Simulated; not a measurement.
Records of electronic-structure calculations.

```
! title: Simulated STM of Ag(111)-(2x2)-Tl surface alloy
! method: plane-wave DFT, PBE, built-in PAW; Tersoff-Hamann images (and 1 further level or step)
! program: unnamed code
! settings of one run: cutoff 420 eV, 12×12×1 k-mesh, Fermi-Dirac occupations, smearing width 0.05 eV, surface Ag(111)-(2x2)-Tl surface alloy, biases (-0.3, -1, -2, 0.3, 1, 2) V, heights (3.5) Å, PAW set soft 2
! cost: 4 runs, 4.1 min in all on 4 threads of Intel Xeon Platinum 8375C at 2.90GHz (Ice Lake), shared host (the runs of this entry)
! notes: The program’s warnings: xc potential rough in thin density. The in-plane cell was held at the value typed in, not relaxed. Spin-orbit coupling is left out, which matters for the bands of elements this heavy.
! work function: 4.04 eV
! filled states, sample bias -0.3 V, setpoint the mean density at 3.5 Å: corrugation 0.42 Å, highest over Tl
! filled states, sample bias -1 V, setpoint the mean density at 3.5 Å: corrugation 0.36 Å, highest over Tl
! filled states, sample bias -2 V, setpoint the mean density at 3.5 Å: corrugation 0.37 Å, highest over Tl
! empty states, sample bias +0.3 V, setpoint the mean density at 3.5 Å: corrugation 0.62 Å, highest over Tl
! empty states, sample bias +1 V, setpoint the mean density at 3.5 Å: corrugation 0.61 Å, highest over Tl
! empty states, sample bias +2 V, setpoint the mean density at 3.5 Å: corrugation 0.68 Å, highest over Tl
CELL_PARAMETERS angstrom
5.78413 0.00000 0.00000
2.89207 5.00921 0.00000
0.00000 0.00000 24.38409
ATOMIC_POSITIONS crystal
Ag 0.00000 0.00000 0.34859
Ag 0.00000 0.50000 0.34859
Ag 0.50000 0.00000 0.34859
Ag 0.50000 0.50000 0.34859
Ag 0.16667 0.16667 0.44543
Ag 0.16667 0.66667 0.44543
Ag 0.66667 0.16667 0.44543
Ag 0.66667 0.66667 0.44543
Ag 0.33451 0.33451 0.54389
Ag 0.33451 0.83097 0.54389
Ag 0.83097 0.33451 0.54389
Ag 0.83333 0.83333 0.54382
Ag 0.00000 0.00000 0.64158
Ag 0.00000 0.50000 0.64158
Ag 0.50000 0.00000 0.64158
Tl 0.50000 0.50000 0.67466
```

[Logs are printed without paths, hosts, clocks, repeated set-up lines and the standing remarks that a program may print on its own settings, such as how far it seeks lower states.]

[Hosts, paths, dates, database ids (printed as entryN), source tags and the programs' standing remarks are cut or masked in the printed files.]
